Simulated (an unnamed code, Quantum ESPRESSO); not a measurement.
## CaF2 [001], fluorite: pulling along c

The c axis is held at a set length while the cell relaxes sideways. How do the lateral strain and the stress follow? The strained cell has c along the load; unstrained it is a = 3.8325 Å, b = 3.8325 Å, c = 5.4199 Å, α = 90.00°, β = 90.00°, γ = 90.00°, with 6 atoms.

Calculated with the unnamed code, PBEsol, PAW files of the set soft_1, cutoff 600 eV, Fermi–Dirac smearing 0.02 eV, k-mesh 7×7×5, no spin polarisation, no spin-orbit coupling.

Relaxed positions at 0 %:

```
atom       x       y       z
  Ca  0.0000  0.0000  0.0000
  Ca  0.5000  0.5000  0.5000
   F  0.5000  0.0000  0.2500
   F  0.5000  0.0000  0.7500
   F  0.0000  0.5000  0.7500
   F  0.0000  0.5000  0.2500
```

```
ε_c (%)   a (Å)   c (Å)  ε_a (%)  σ (GPa, tension positive)
     −3  3.8593  5.2573    0.700                      −4.55
     −2  3.8502  5.3115    0.463                      −2.99
      0  3.8325  5.4199    0.000                      −0.01
      1  3.8243  5.4741   −0.214                       1.43
      2  3.8161  5.5283   −0.426                       2.84
      3  3.8087  5.5825   −0.619                       4.24
```

**Question.** Fit both responses and give the free strain and the stress at −1 %, a row left out above.

Least squares with y = y0 + y1 ε + y2 ε² (ε in %) gives ε_a = 0.001 + (−0.2205) ε + (0.0044) ε² and σ = −0.01 + (1.463) ε + (−0.016) ε² GPa. The linear terms put the ratio of free to applied strain at −0.221 and the Young modulus at 146 GPa.

At −1 % the free strain comes out as 0.226 %. The run itself gives 0.231 %, so the estimate misses by 0.005 %; the fitted rows themselves lie up to 0.003 % off the law.

The stress comes out as −1.49 GPa. The run itself gives −1.48 GPa, so the estimate misses by 0.01 GPa, a rounding's worth.

Along a cube axis ν = C12/(C11 + C12) and Y = (C11 − C12)(C11 + 2C12)/(C11 + C12), so C11 = Y(1 − ν)/[(1 + ν)(1 − 2ν)] = 167 GPa and C12 = 47 GPa.

The negative ε² term means that the crystal stiffens in compression and softens in tension.

The same fit over all rows at other levels or in other programs gives the strain ratio = −0.220 with PBEsol (Quantum ESPRESSO, GBRV).

Wall times in the study that this comes from, which may hold more runs than are used here (PBEsol, CaF2), on shared hosts:

| program | run | atoms | k-mesh | cutoff | hardware | runs | wall time |
| --- | --- | --- | --- | --- | --- | --- | --- |
| unnamed code | cell relaxation | 3 | 9×9×9 | 600 eV | 4 threads of Arm Neoverse V1 | 1 | 2.5 s |
| unnamed code | cell relaxation and bands | 6 | 7×7×5 | 600 eV | 4 threads of Arm Neoverse V1 | 7 | 8.9 to 10 s each |

[Logs are printed without paths, hosts, clocks, repeated set-up lines and the standing remarks that a program may print on its own settings, such as how far it seeks lower states.]

[This study's Quantum ESPRESSO runs used version 7.5.]
